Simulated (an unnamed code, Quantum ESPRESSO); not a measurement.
# BaTiO3 (Barioperovskite): modes at Γ and the response to a field, part 2 of 4

Which modes does BaTiO3 (Barioperovskite) have at the zone centre?

Quantum ESPRESSO 7.5; DFT LDA, scalar-relativistic, plane waves, PseudoDojo norm-conserving pseudopotentials.

So far. Step 2 (A first look): A gap of 1.8 eV opens on this mesh, so the crystal is taken as an insulator; the start stands at -8.3 GPa. Step 4 (Ground state): The cell stands at -0.033 GPa, close enough for phonons. The relaxed cell has a, b, c = 3.926, 5.593, 5.603 Å (conventional setting).

### Step 5. Linear response at Γ

At q = 0 one unit cell holds all displacements; symmetry groups them into irreducible representations that are solved one by one. The response to a field gives ε∞ and the Born charges, which polar modes need.

Contents of ph.in:

```
phonons
&INPUTPH
  prefix = 'x'
  outdir = './tmp'
  fildyn = 'g.dyn'
  tr2_ph = 1.0d-18
  epsil  = .true.
/
0.000000000000 0.000000000000 0.000000000000
```

On the command line:

```bash
$ OMP_NUM_THREADS=1 mpirun -n 4 ph.x -nk 4 -in ph.in > ph.out
```

The log of the run:

```text
[banners, grids, parts of the stress and lines that vanish by symmetry left out]
[banner, memory and clock lines left out]
Program PHONON v.7.5

     ./tmp/x.save/

     IMPORTANT: XC functional enforced from input :
     Exchange-correlation= PW
                           (   1   4   0   0   0   0   0)
     Any further DFT definition will be discarded
     Please, verify this is what you really want

     G-vector sticks info

     Reading collected, re-writing distributed wavefunctions in ./tmp/

     Number and degeneracy of irreps per q-point
       N         xq(1)         xq(2)         xq(3)   N irreps
       1   0.000000000   0.000000000   0.000000000      15
     No degeneracy

     Calculation of q =    0.0000000   0.0000000   0.0000000

     phonons

     bravais-lattice index     =            0
     lattice parameter (alat)  =       7.4199  a.u.
     unit-cell volume          =     415.1441 (a.u.)^3
     number of atoms/cell      =            5
     number of atomic types    =            3
     kinetic-energy cut-off    =      84.0000  Ry
     charge density cut-off    =     336.0000  Ry
     convergence threshold     =      1.0E-18
     beta                      =       0.7000
     number of iterations used =            4
     Exchange-correlation= PW
                           (   1   4   0   0   0   0   0)

     celldm(1)=    7.41991  celldm(2)=    0.00000  celldm(3)=    0.00000
     celldm(4)=    0.00000  celldm(5)=    0.00000  celldm(6)=    0.00000

     crystal axes: (cart. coord. in units of alat)
               a(1) = (  1.0000  0.0000  0.0000 )
               a(2) = (  0.0000  0.7122  0.7135 )
               a(3) = (  0.0000 -0.7122  0.7135 )

     reciprocal axes: (cart. coord. in units 2 pi/alat)
               b(1) = (  1.0000  0.0000 -0.0000 )
               b(2) = ( -0.0000  0.7021  0.7008 )
               b(3) = (  0.0000 -0.7021  0.7008 )

     Atoms inside the unit cell:

     Cartesian axes

     site n.  atom      mass           positions (alat units)
        1  Ba    137.3270   tau(    1) = (    0.00000   -0.00000    0.00695  )
        2  Ti     47.8670   tau(    2) = (    0.50000   -0.00000    0.73513  )
        3  O      15.9990   tau(    3) = (    0.00000    0.00000    0.70421  )
        4  O      15.9990   tau(    4) = (    0.50000   -0.35184    1.05829  )
        5  O      15.9990   tau(    5) = (    0.50000    0.35184    1.05829  )

     Computing dynamical matrix for
                    q = (   0.0000000   0.0000000   0.0000000 )

      5 Sym.Ops. (with q -> -q+G )

     G cutoff =  468.5729  (  43223 G-vectors)     FFT grid: ( 45, 45, 45)
     number of k points=    52
                       cart. coord. in units 2pi/alat
        k(    1) = (   0.0000000   0.0000000   0.0000000), wk =   0.0092593
        k(    2) = (   0.0000000  -0.1170089   0.1168010), wk =   0.0370370
        k(    3) = (   0.0000000  -0.2340177   0.2336019), wk =   0.0370370
        [... further k-points left out ...]

     PseudoPot. # 1 for Ba read from file:
     ./pseudo/Ba.upf
     Pseudo is Norm-conserving + core correction, Zval = 10.0

     PseudoPot. # 2 for Ti read from file:
     ./pseudo/Ti.upf
     Pseudo is Norm-conserving + core correction, Zval = 12.0

     PseudoPot. # 3 for O  read from file:
     ./pseudo/O.upf
     Pseudo is Norm-conserving + core correction, Zval =  6.0

     Mode symmetry, C_2v (mm2)  point group:

     Electric field:
     Dielectric constant
     Born effective charges as d Force / d E

     Atomic displacements:
     There are   15 irreducible representations

     Representation     1      1 modes -  To be done

     Representation     2      1 modes -  To be done

     Representation     3      1 modes -  To be done

     Representation     4      1 modes -  To be done

[...]
Representation    14      1 modes -  To be done

     Representation    15      1 modes -  To be done

     Alpha used in Ewald sum =   2.8000

     Electric Fields Calculation

      iter #   1   av.it.:  10.0
      thresh= 1.000E-02 alpha_mix =  0.700 |ddv_scf|^2 =  1.470E-07

      [... iterations left out ...]
      iter #  17   av.it.:  17.7
      thresh= 1.062E-10 alpha_mix =  0.700 |ddv_scf|^2 =  3.982E-19

     End of electric fields calculation

          Dielectric constant in cartesian axis

          (       6.395646381       0.000000000       0.000000000 )
          (       0.000000000       6.240668542      -0.000000000 )
          (       0.000000000      -0.000000000       5.976686181 )

          Effective charges (d Force / dE) in cartesian axis without acoustic sum rule applied (asr)

           atom    1  Ba    Mean Z*:        2.77545
      Ex  (        2.75222       -0.00000        0.00000 )
      Ey  (        0.00000        2.79940        0.00000 )
      Ez  (        0.00000        0.00000        2.77472 )
           atom    2  Ti    Mean Z*:        6.67742
      Ex  (        7.06511        0.00000        0.00000 )
      Ey  (        0.00000        6.74932       -0.00000 )
      Ez  (        0.00000        0.00000        6.21782 )
           atom    3  O     Mean Z*:       -3.23969
      Ex  (       -5.59532        0.00000        0.00000 )
      Ey  (        0.00000       -2.05803       -0.00000 )
      Ez  (        0.00000       -0.00000       -2.06571 )
           atom    4  O     Mean Z*:       -3.10737
      Ex  (       -2.10760        0.00000        0.00000 )
      Ey  (        0.00000       -3.74831        1.63493 )
      Ez  (        0.00000        1.52198       -3.46622 )
           atom    5  O     Mean Z*:       -3.10737
      Ex  (       -2.10760       -0.00000        0.00000 )
      Ey  (        0.00000       -3.74831       -1.63493 )
      Ez  (        0.00000       -1.52198       -3.46622 )

          Effective charges Sum: Mean:       -0.00157
              0.00682        0.00000        0.00000
             -0.00000       -0.00592       -0.00000
              0.00000       -0.00000       -0.00561

          Effective charges (d Force / dE) in cartesian axis with asr applied:
           atom    1  Ba    Mean Z*:        2.77576
      E*x (        2.75086        0.00000        0.00000 )
      E*y (        0.00000        2.80058        0.00000 )
      E*z (        0.00000        0.00000        2.77584 )
           atom    2  Ti    Mean Z*:        6.67773
      E*x (        7.06375        0.00000       -0.00000 )
      E*y (       -0.00000        6.75050        0.00000 )
      E*z (       -0.00000        0.00000        6.21894 )
           atom    3  O     Mean Z*:       -3.23937
      E*x (       -5.59668        0.00000       -0.00000 )
      E*y (       -0.00000       -2.05684        0.00000 )
      E*z (       -0.00000       -0.00000       -2.06459 )
           atom    4  O     Mean Z*:       -3.10706
      E*x (       -2.10896        0.00000       -0.00000 )
      E*y (       -0.00000       -3.74712        1.63493 )
      E*z (       -0.00000        1.52198       -3.46510 )
           atom    5  O     Mean Z*:       -3.10706
[...]
Representation #   1 mode #   1

     Self-consistent Calculation

      iter #   1   av.it.:   9.6
      thresh= 1.000E-02 alpha_mix =  0.700 |ddv_scf|^2 =  2.036E-06

      [... iterations left out ...]
      iter #  16   av.it.:  17.0
      thresh= 1.664E-10 alpha_mix =  0.700 |ddv_scf|^2 =  6.152E-19

     End of self-consistent calculation

     Convergence has been achieved

     Representation #   2 mode #   2

     Self-consistent Calculation

[...]
[... iterations left out ...]
[...]
End of self-consistent calculation

     Convergence has been achieved

     Representation #   3 mode #   3

     Self-consistent Calculation

[...]
[... iterations left out ...]
[...]
End of self-consistent calculation

     Convergence has been achieved

     Representation #   4 mode #   4

     Self-consistent Calculation

[...]
End of self-consistent calculation

     Convergence has been achieved

[...]
Convergence has been achieved

[...]
Convergence has been achieved

[...]
Convergence has been achieved

[...]
Convergence has been achieved

[...]
Convergence has been achieved

[...]
Convergence has been achieved

[...]
Convergence has been achieved

[...]
Convergence has been achieved

[...]
Convergence has been achieved

     Representation #  14 mode #  14

     Self-consistent Calculation

[...]
[... iterations left out ...]
[...]
End of self-consistent calculation

     Convergence has been achieved

     Representation #  15 mode #  15

     Self-consistent Calculation

      iter #   1   av.it.:   7.8
      thresh= 1.000E-02 alpha_mix =  0.700 |ddv_scf|^2 =  2.552E-06

      [... iterations left out ...]
      iter #   9   av.it.:  15.4
      thresh= 5.064E-10 alpha_mix =  0.700 |ddv_scf|^2 =  3.565E-19

     End of self-consistent calculation

     Convergence has been achieved

     Number of q in the star =    1
     List of q in the star:
          1   0.000000000   0.000000000   0.000000000

          Dielectric constant in cartesian axis

          (       6.395646381       0.000000000       0.000000000 )
          (       0.000000000       6.240668542      -0.000000000 )
          (       0.000000000      -0.000000000       5.976686181 )

          Effective charges (d Force / dE) in cartesian axis without acoustic sum rule applied (asr)

           atom    1  Ba    Mean Z*:        2.77545
      Ex  (        2.75222       -0.00000        0.00000 )
      Ey  (        0.00000        2.79940        0.00000 )
      Ez  (        0.00000        0.00000        2.77472 )
           atom    2  Ti    Mean Z*:        6.67742
      Ex  (        7.06511        0.00000        0.00000 )
      Ey  (        0.00000        6.74932       -0.00000 )
      Ez  (        0.00000        0.00000        6.21782 )
           atom    3  O     Mean Z*:       -3.23969
      Ex  (       -5.59532        0.00000        0.00000 )
      Ey  (        0.00000       -2.05803       -0.00000 )
      Ez  (        0.00000       -0.00000       -2.06571 )
           atom    4  O     Mean Z*:       -3.10737
      Ex  (       -2.10760        0.00000        0.00000 )
      Ey  (        0.00000       -3.74831        1.63493 )
      Ez  (        0.00000        1.52198       -3.46622 )
           atom    5  O     Mean Z*:       -3.10737
      Ex  (       -2.10760       -0.00000        0.00000 )
      Ey  (        0.00000       -3.74831       -1.63493 )
      Ez  (        0.00000       -1.52198       -3.46622 )

          Effective charges Sum: Mean:       -0.00157
              0.00682        0.00000        0.00000
             -0.00000       -0.00592       -0.00000
              0.00000       -0.00000       -0.00561

          Effective charges (d Force / dE) in cartesian axis with asr applied:
           atom    1  Ba    Mean Z*:        2.77576
[...]
atom    2  Ti    Mean Z*:        6.67773
[...]
atom    3  O     Mean Z*:       -3.23937
[...]
atom    4  O     Mean Z*:       -3.10706
      E*x (       -2.10896        0.00000       -0.00000 )
      E*y (       -0.00000       -3.74712        1.63493 )
      E*z (       -0.00000        1.52198       -3.46510 )
           atom    5  O     Mean Z*:       -3.10706
      E*x (       -2.10896       -0.00000        0.00000 )
      E*y (       -0.00000       -3.74712       -1.63493 )
      E*z (       -0.00000       -1.52198       -3.46510 )

     Diagonalizing the dynamical matrix

     q = (    0.000000000   0.000000000   0.000000000 )

 **************************************************************************
     freq (    1) =      -2.128433 [THz] =     -70.996896 [cm-1]
     freq (    2) =       0.044441 [THz] =       1.482386 [cm-1]
     freq (    3) =       0.046817 [THz] =       1.561632 [cm-1]
     freq (    4) =       0.057137 [THz] =       1.905874 [cm-1]
     freq (    5) =       5.238865 [THz] =     174.749723 [cm-1]
     freq (    6) =       5.402438 [THz] =     180.205936 [cm-1]
     freq (    7) =       5.469754 [THz] =     182.451347 [cm-1]
     freq (    8) =       5.997985 [THz] =     200.071249 [cm-1]
     freq (    9) =       7.180740 [THz] =     239.523712 [cm-1]
     freq (   10) =       8.643652 [THz] =     288.321200 [cm-1]
     freq (   11) =       8.817178 [THz] =     294.109403 [cm-1]
     freq (   12) =       9.018045 [THz] =     300.809614 [cm-1]
     freq (   13) =      14.443316 [THz] =     481.777147 [cm-1]
     freq (   14) =      14.554122 [THz] =     485.473247 [cm-1]
     freq (   15) =      15.308554 [THz] =     510.638405 [cm-1]
 **************************************************************************

     Mode symmetry, C_2v (mm2)  point group:

     freq (   1-   1) =        -71.0  [cm-1]   --> B_2  D_4  S_4   I+R
     freq (   2-   2) =          1.5  [cm-1]   --> A_1  D_1  S_1   I+R
     freq (   3-   3) =          1.6  [cm-1]   --> B_1  D_3  S_3   I+R
     freq (   4-   4) =          1.9  [cm-1]   --> B_2  D_4  S_4   I+R
     freq (   5-   5) =        174.7  [cm-1]   --> B_1  D_3  S_3   I+R
     freq (   6-   6) =        180.2  [cm-1]   --> A_1  D_1  S_1   I+R
     freq (   7-   7) =        182.5  [cm-1]   --> B_2  D_4  S_4   I+R
     freq (   8-   8) =        200.1  [cm-1]   --> B_1  D_3  S_3   I+R
     freq (   9-   9) =        239.5  [cm-1]   --> A_1  D_1  S_1   I+R
     freq (  10-  10) =        288.3  [cm-1]   --> B_1  D_3  S_3   I+R
     freq (  11-  11) =        294.1  [cm-1]   --> A_2  D_2  S_2   R
     freq (  12-  12) =        300.8  [cm-1]   --> A_1  D_1  S_1   I+R
     freq (  13-  13) =        481.8  [cm-1]   --> B_2  D_4  S_4   I+R
     freq (  14-  14) =        485.5  [cm-1]   --> B_1  D_3  S_3   I+R
     freq (  15-  15) =        510.6  [cm-1]   --> A_1  D_1  S_1   I+R
```

Numbers from this step:

* miss of the charge sum rule: 0.006810 e
* largest acoustic frequency at the zone centre before the sum rule: 1.91 cm⁻¹
* highest optical zone-centre mode (no LO-TO term): 510.6 cm⁻¹
* lowest optical zone-centre mode: -71 cm⁻¹
* mean high-frequency dielectric constant: 6.204
* largest Born charge in size (third of the trace): 6.677 e

Born charge (rows field, columns displacement), before the sum rule (e), principal values of the symmetric part by kind of site:

```tsv
atom	atoms with these values	low	middle	high	mean
Ba1	1	2.75	2.77	2.80	2.78
Ti2	1	6.22	6.75	7.07	6.68
O3	1	-5.60	-2.07	-2.06	-3.24
O4	2	-5.19	-2.11	-2.02	-3.11
```

In full for O4:

```
-2.11  0.00  0.00
 0.00 -3.75  1.63
 0.00  1.52 -3.47
```

High-frequency dielectric tensor:

```
6.40 0.00 0.00
0.00 6.24 0.00
0.00 0.00 5.98
```

The acoustic modes at Γ come out as far as 1.9 cm⁻¹ from zero, where they should vanish, a small numerical error; the Born charges miss their sum rule by 0.0068 e, which is good. The lowest optical mode is imaginary, 71i cm⁻¹, an instability at this level and on this k mesh.

### Step 6. Zone-centre analysis

A rigid shift of the crystal must cost nothing, but grids and finite bases break this; the acoustic sum rule is imposed before the matrix is diagonalised again. With Born charges the intensities follow; a static dielectric tensor has no meaning with imaginary modes.

Contents of dynmat.in:

```
&INPUT
  fildyn = 'g.dyn'
  asr    = 'crystal'
  fileig = 'dynmat.eig'
  lperm  = .true.
/
```

On the command line:

```bash
$ dynmat.x -in dynmat.in > dynmat.out
```

The log of the run:

```text
[banner, memory and clock lines left out]
Program DYNMAT v.7.5

     Reading Dynamical Matrix from file g.dyn
     ...Force constants read
     ...epsilon and Z* read
     Acoustic Sum Rule: || Z*(ASR) - Z*(orig)|| =    4.755097E-03
     Acoustic Sum Rule: ||dyn(ASR) - dyn(orig)||=    7.085752E-05
     A direction for q was not specified:TO-LO splitting will be absent

     Polarizability (A^3 units)
     multiply by 0.365660 for Clausius-Mossotti correction
        26.414101    0.000000    0.000000
         0.000000   25.655416   -0.000000
         0.000000   -0.000000   24.363104

     IR activities are in (D/A)^2/amu units

# mode   [cm-1]    [THz]      IR
    1    -71.00   -2.1287   76.8992
    2     -0.00   -0.0000    0.0000
    3     -0.00   -0.0000    0.0000
    4      0.00    0.0000    0.0000
    5    174.73    5.2382   28.3139
    6    180.19    5.4021    7.3852
    7    182.44    5.4694    1.9762
    8    200.07    5.9979   41.9498
    9    239.52    7.1805   51.4420
   10    288.32    8.6436    0.1024
   11    294.11    8.8172    0.0000
   12    300.81    9.0180    0.0479
   13    481.77   14.4432    4.4414
   14    485.47   14.5541    7.2201
   15    510.64   15.3086    8.5164

Electronic dielectric permittivity tensor (relative, adimensional)
         6.395646    0.000000    0.000000
         0.000000    6.240669   -0.000000
         0.000000   -0.000000    5.976686

 ... with zone-center polar mode contributions
         9.117517    0.000000    0.000000
         0.000000   75.833460   -0.000000
         0.000000   -0.000000   46.101382

[end of the log left out, with the tail of the file of modes that dynmat.x writes under the same name]
```

Unit eigenvectors of the mass-weighted matrix after the sum rule; no LO-TO term. The modes at Γ (shares of kinetic energy by element, %) (negative means imaginary):

```tsv
mode	frequency (cm⁻¹)	Ba %	Ti %	O %
1	-71.0	0	46	54
2	0.0	59	21	21
3	0.0	59	21	21
4	0.0	59	21	21
5	174.7	32	2	65
6	180.2	40	20	40
7	182.4	41	32	27
8	200.1	9	77	15
9	239.5	1	60	40
10	288.3	0	0	100
11	294.1	0	0	100
12	300.8	0	0	100
13	481.8	0	1	99
14	485.5	0	0	100
15	510.6	0	0	100
```

Displacements in mode 1 (-71.0 cm⁻¹), the largest set to 1:
```
Ba1  0.01  0.00  0.00
Ti2  0.72  0.00  0.00
O3  -1.00  0.00  0.00
O4  -0.65  0.00  0.00
O5  -0.65  0.00  0.00
```

Displacements in mode 6 (180.2 cm⁻¹), the largest set to 1:
```
Ba1  0.00  0.00  0.58
Ti2  0.00  0.00 -0.68
O3   0.00  0.00 -1.00
O4   0.00 -0.01 -0.96
O5   0.00  0.01 -0.96
```

Degenerate modes summed, no LO-TO term; imaginary modes left out. Infrared lines, with heights relative to the strongest:

```tsv
position (cm⁻¹)	IR intensity, relative
175	55
180	14
182	3.8
200	82
240	100
288	0.2
294	0.0
301	0.1
482	8.6
485	14
511	17
```

The rule moves no optical mode by more than 0.1 cm⁻¹.

### Step 7. Sum rules set otherwise (asr simple)

The rule can be imposed in more than one way; the choices should agree where the raw error is small.

Contents of dynmat.in:

```
&INPUT
  fildyn = 'g.dyn'
  asr    = 'simple'
  fileig = 'dynmat.eig'
  lperm  = .true.
/
```

On the command line:

```bash
$ dynmat.x -in dynmat.in > dynmat.out
```

The log of the run:

```text
[banner, memory and clock lines left out]
Program DYNMAT v.7.5

     Reading Dynamical Matrix from file g.dyn
     ...Force constants read
     ...epsilon and Z* read
     A direction for q was not specified:TO-LO splitting will be absent
     Max |d(i,j)-d*(j,i)| =  0.000002
     Max |d(i,j)-d*(j,i)|/|d(i,j)|:   0.0048%

     Polarizability (A^3 units)
     multiply by 0.365660 for Clausius-Mossotti correction
        26.414101    0.000000    0.000000
         0.000000   25.655416   -0.000000
         0.000000   -0.000000   24.363104

     IR activities are in (D/A)^2/amu units

# mode   [cm-1]    [THz]      IR
    1    -71.00   -2.1285   76.8967
    2     -0.00   -0.0000    0.0000
    3     -0.00   -0.0000    0.0000
    4     -0.00   -0.0000    0.0000
    5    174.72    5.2381   28.3269
    6    180.19    5.4021    7.3872
    7    182.44    5.4693    1.9758
    8    200.07    5.9978   41.9397
    9    239.52    7.1805   51.4424
   10    288.32    8.6437    0.1021
   11    294.04    8.8150    0.0000
   12    300.81    9.0182    0.0476
   13    481.78   14.4434    4.4444
   14    485.45   14.5533    7.2175
   15    510.61   15.3077    8.5143

Electronic dielectric permittivity tensor (relative, adimensional)
         6.395646    0.000000    0.000000
         0.000000    6.240669   -0.000000
         0.000000   -0.000000    5.976686

 ... with zone-center polar mode contributions
         9.117587    0.000000    0.000000
         0.000000   75.841608    0.000000
         0.000000    0.000000   46.103701

[end of the log left out, with the tail of the file of modes that dynmat.x writes under the same name]
```

Zone-centre frequencies as printed; negative means imaginary. Modes:

```tsv
mode	frequency (cm⁻¹)
1	-71
2	0
3	0
4	0
5	174.7
6	180.2
7	182.4
8	200.1
9	239.5
10	288.3
11	294
12	300.8
13	481.8
14	485.4
15	510.6
```

Against the first rule no mode moves by more than 0.1 cm⁻¹.

(Continued in part 3 of 4.)

[Host names and launcher messages were left out of these logs when they were recorded.]

[Logs are printed without paths, hosts, clocks, repeated set-up lines and the standing remarks that a program may print on its own settings, such as how far it seeks lower states.]

[Hosts, paths, dates, database ids (printed as entryN), source tags and the programs' standing remarks are cut or masked in the printed files.]
